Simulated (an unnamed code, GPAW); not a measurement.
# A 2-layer slab of W(100): work function by functional and basis, part 2 of 3

Aim: the work function of both faces of a 2-layer slab of W(100), and its spread over functionals and bases.

GPAW 26.7.0 and the unnamed code; GPAW, PAW setups; slab in vacuum (the session's first sound run).

So far, upper work function (eV): step 2 (relaxation) 4.28; step 3 (plane waves, PBE) 4.28.

### 4. Self-consistent run: xc = "revPBE"

The same geometry under revPBE, to see how far the functional moves the levels against the vacuum.

run.py reads:

```python
import json
import numpy as np
from ase import Atoms
from gpaw import GPAW, PW

slab = Atoms(
    ['W', 'W'],
    positions=[
        [1.58000, 1.58000, 7.00000],
        [-0.00000, 0.00000, 8.18475]],
    cell=[[3.16, 0.0, 0.0], [0.0, 3.16, 0.0], [0.0, 0.0, 15.58]],
    pbc=[True, True, False])

slab.calc = GPAW(mode=PW(400), xc='revPBE', kpts={'size': (10, 10, 1), 'gamma': True},
                 occupations={'name': 'fermi-dirac', 'width': 0.1}, nbands='140%',
                 convergence={'density': 1e-05}, maxiter=200,
                 poissonsolver={'dipolelayer': 'xy'},
                 symmetry={'tolerance': 1e-3}, txt='slab.txt')
result = {}
energy = slab.get_potential_energy()
fermi = slab.calc.get_fermi_level()
v = slab.calc.get_electrostatic_potential().mean((0, 1)) - fermi
n = slab.calc.get_pseudo_density().mean((0, 1))
L = slab.cell[2, 2]
z = np.arange(len(v)) * L / len(v)
low, high = slab.positions[:, 2].min(), slab.positions[:, 2].max()
below, above = np.interp([low - 4.8, high + 4.8], z, v)
slopes = [np.interp(x, z, np.gradient(v, z)) for x in (low - 4.8, high + 4.8)]
eps = np.array([[slab.calc.get_eigenvalues(k, s) for k in range(len(slab.calc.get_ibz_k_points()))]
                for s in range(slab.calc.get_number_of_spins())]) - fermi
top, bottom = eps[eps < 0].max(), eps[eps > 0].min()
dipole = slab.get_dipole_moment()[2]
print(f'energy {energy:.4f} eV, Fermi level {fermi:.4f} eV, dipole {dipole:.5f} e A')
print(f'potential 4.8 A off the faces, from the Fermi level: lower {below:.4f} eV, upper {above:.4f} eV')
print(f'slope of the potential there: lower {slopes[0]:.5f}, upper {slopes[1]:.5f} eV/A')
print(f'nearest levels on the mesh: {top:.4f} and {bottom:.4f} eV')
print('magnetic moment', round(slab.get_magnetic_moment(), 3))
result.update(energy=energy, fermi=fermi, dipole=dipole, below=below, above=above, slopes=slopes, edges=[top, bottom],
              z=z.tolist(), v=v.tolist(), n=n.tolist(), positions=slab.positions.tolist(),
              forces=slab.get_forces(apply_constraint=False).tolist(), moments=slab.get_magnetic_moments().tolist())
json.dump(result, open('result.json', 'w'))
```

The run is started by

```sh
OMP_NUM_THREADS=1 OPENBLAS_NUM_THREADS=2 python run.py
```

What it wrote:

```text
energy -18.1172 eV, Fermi level -0.2742 eV, dipole 0.00002 e A
potential 4.8 A off the faces, from the Fermi level: lower 4.1355 eV, upper 4.1356 eV
slope of the potential there: lower -0.00229, upper 0.00228 eV/A
nearest levels on the mesh: -0.1273 and 0.0394 eV
magnetic moment 0.0
```

Numbers from this step:

* dipole along the normal: 2.41e-5 e·Å
* levels nearest the Fermi level on the mesh: -0.1273, 0.03941 eV from the Fermi level
* upper work function: 4.136 eV
* lower work function: 4.136 eV

The electrostatic potential energy of an electron (without an applied field's), less the Fermi level, planar mean by z:

```
z (Å)  electrostatic potential energy of an electron (without an applied field's), less the Fermi level, planar mean (eV)
  0.0                                                                                                                4.14
  0.5                                                                                                                4.14
  1.0                                                                                                                4.14
  1.5                                                                                                                4.14
  2.0                                                                                                                4.14
  2.5                                                                                                                4.13
  3.0                                                                                                                4.13
  3.5                                                                                                                4.12
  4.0                                                                                                                4.09
  4.5                                                                                                                3.98
  5.0                                                                                                                3.67
  5.5                                                                                                                2.72
  6.0                                                                                                              -0.326
  6.5                                                                                                               -9.64
  7.0                                                                                                               -20.9
  7.5                                                                                                               -17.1
  8.0                                                                                                               -20.5
  8.5                                                                                                               -14.9
  9.0                                                                                                               -2.71
  9.5                                                                                                                1.98
 10.0                                                                                                                3.44
 10.5                                                                                                                3.91
 11.0                                                                                                                4.06
 11.5                                                                                                                4.11
 12.0                                                                                                                4.13
 12.5                                                                                                                4.13
 13.0                                                                                                                4.14
 13.5                                                                                                                4.14
 14.0                                                                                                                4.14
 14.5                                                                                                                4.14
 15.0                                                                                                                4.14
```

Table of pseudo valence density, planar mean by z:

```
z (Å)  pseudo valence density, planar mean (e/Å³)
  2.5                                      5.4e-5
  3.0                                      1.6e-4
  3.5                                      4.6e-4
  4.0                                     0.00138
  4.5                                     0.00417
  5.0                                      0.0130
  5.5                                      0.0417
  6.0                                       0.146
  6.5                                       0.570
  7.0                                        1.36
  7.5                                       0.917
  8.0                                        1.29
  8.5                                       0.939
  9.0                                       0.245
  9.5                                      0.0634
 10.0                                      0.0199
 10.5                                     0.00642
 11.0                                     0.00205
 11.5                                      6.8e-4
 12.0                                      2.3e-4
 12.5                                      8.0e-5
```

Force by atom:

```
atom  x (eV/Å)  y (eV/Å)  z (eV/Å)   size
  W1     0.000     0.000    -0.236  0.236
  W2     0.000     0.000     0.236  0.236
```

The upper face's work function is 4.136 eV, against 4.276 eV in the first plane-wave PBE run at this geometry.

### 5. Self-consistent run: xc = "RPBE"

The same geometry under RPBE, to see how far the functional moves the levels against the vacuum.

Changes to run.py since step 4:

```diff
@@ -13,3 +13,3 @@
 
-slab.calc = GPAW(mode=PW(400), xc='revPBE', kpts={'size': (10, 10, 1), 'gamma': True},
+slab.calc = GPAW(mode=PW(400), xc='RPBE', kpts={'size': (10, 10, 1), 'gamma': True},
                  occupations={'name': 'fermi-dirac', 'width': 0.1}, nbands='140%',
```

What it wrote:

```text
energy -17.9532 eV, Fermi level -0.2502 eV, dipole 0.00002 e A
potential 4.8 A off the faces, from the Fermi level: lower 4.1155 eV, upper 4.1156 eV
slope of the potential there: lower -0.00249, upper 0.00247 eV/A
nearest levels on the mesh: -0.1287 and 0.0391 eV
magnetic moment 0.0
```

Numbers from this step:

```yaml
dipole_along_the_normal: 2.47e-5 e·Å
levels_nearest_the_fermi_level_on_the_mesh: -0.1287, 0.03905 eV from the Fermi level
upper_work_function: 4.116 eV
lower_work_function: 4.116 eV
```

The upper face's work function is 4.116 eV, against 4.276 eV in the first plane-wave PBE run at this geometry.

### 6. OptPBE vdW: xc = "optPBE-vdW"

The same geometry under optPBE-vdW, to see how far the functional moves the levels against the vacuum (the van der Waals functionals take revPBE setups).

Changes to run.py since step 5:

```diff
@@ -13,3 +13,3 @@
 
-slab.calc = GPAW(mode=PW(400), xc='RPBE', kpts={'size': (10, 10, 1), 'gamma': True},
+slab.calc = GPAW(mode=PW(400), xc='optPBE-vdW', kpts={'size': (10, 10, 1), 'gamma': True},
                  occupations={'name': 'fermi-dirac', 'width': 0.1}, nbands='140%',
```

What it wrote:

```text
energy -52.2153 eV, Fermi level -0.5616 eV, dipole 0.00002 e A
potential 4.8 A off the faces, from the Fermi level: lower 4.5087 eV, upper 4.5087 eV
slope of the potential there: lower -0.00355, upper 0.00354 eV/A
nearest levels on the mesh: -0.0981 and 0.0447 eV
magnetic moment 0.0
```

Numbers from this step:

```yaml
dipole_along_the_normal: 2.44e-5 e·Å
levels_nearest_the_fermi_level_on_the_mesh: -0.09806, 0.04467 eV from the Fermi level
upper_work_function: 4.509 eV
lower_work_function: 4.509 eV
```

The upper face's work function is 4.509 eV, against 4.276 eV in the first plane-wave PBE run at this geometry.

### 7. Real-space grid: mode = "fd"

A real-space grid is a second complete basis, so it checks the plane-wave result.

Changes to run.py since step 6:

```diff
@@ -3,3 +3,3 @@
 from ase import Atoms
-from gpaw import GPAW, PW
+from gpaw import GPAW
 
@@ -13,3 +13,3 @@
 
-slab.calc = GPAW(mode=PW(400), xc='optPBE-vdW', kpts={'size': (10, 10, 1), 'gamma': True},
+slab.calc = GPAW(mode='fd', h=0.18, xc='PBE', kpts={'size': (10, 10, 1), 'gamma': True},
                  occupations={'name': 'fermi-dirac', 'width': 0.1}, nbands='140%',
```

What it wrote:

```text
energy -18.9058 eV, Fermi level -4.2761 eV, dipole -0.00002 e A
potential 4.8 A off the faces, from the Fermi level: lower 4.2751 eV, upper 4.2755 eV
slope of the potential there: lower -0.00193, upper 0.00202 eV/A
nearest levels on the mesh: -0.1182 and 0.0426 eV
magnetic moment 0.0
```

Numbers from this step:

| Quantity | Value |
| --- | --- |
| dipole along the normal | -2.27e-5 e·Å |
| levels nearest the Fermi level on the mesh | -0.1182, 0.04255 eV from the Fermi level |
| upper work function | 4.275 eV |
| lower work function | 4.275 eV |

The upper face's work function is 4.275 eV, against 4.276 eV in the first plane-wave PBE run at this geometry.

### 8. Atomic orbitals: mode = "lcao"

Atom-centred orbitals end a few angstrom from the surface, which tests how much the density's tail matters.

Changes to run.py since step 7:

```diff
@@ -13,4 +13,4 @@
 
-slab.calc = GPAW(mode='fd', h=0.18, xc='PBE', kpts={'size': (10, 10, 1), 'gamma': True},
-                 occupations={'name': 'fermi-dirac', 'width': 0.1}, nbands='140%',
+slab.calc = GPAW(mode='lcao', basis='dzp', h=0.18, xc='PBE', kpts={'size': (10, 10, 1), 'gamma': True},
+                 occupations={'name': 'fermi-dirac', 'width': 0.1}, nbands='120%',
                  convergence={'density': 1e-05}, maxiter=200,
```

What it wrote:

```text
energy -18.0650 eV, Fermi level -4.2317 eV, dipole -0.00000 e A
potential 4.8 A off the faces, from the Fermi level: lower 4.2316 eV, upper 4.2316 eV
slope of the potential there: lower -0.00051, upper 0.00051 eV/A
nearest levels on the mesh: -0.1059 and 0.0516 eV
magnetic moment 0.0
```

This step gave:

| Item | Value |
| --- | --- |
| dipole along the normal | -2.10e-6 e·Å |
| levels nearest the Fermi level on the mesh | -0.1059, 0.05163 eV from the Fermi level |
| upper work function | 4.232 eV |
| lower work function | 4.232 eV |

The upper face's work function is 4.232 eV, against 4.276 eV in the first plane-wave PBE run at this geometry.

### 9. All levels side by side

The series side by side:

```
no.         run  upper work function (eV)
  1          pw                     4.276
  2      revPBE                     4.136
  3        RPBE                     4.116
  4  optPBE vdW                     4.509
  5          fd                     4.275
  6        lcao                     4.232
```

(Part 2 of 3 ends here.)

[Logs are printed without paths, hosts, clocks, repeated set-up lines and the standing remarks that a program may print on its own settings, such as how far it seeks lower states.]

[Hosts, paths, dates, database ids (printed as entryN), source tags and the programs' standing remarks are cut or masked in the printed files.]
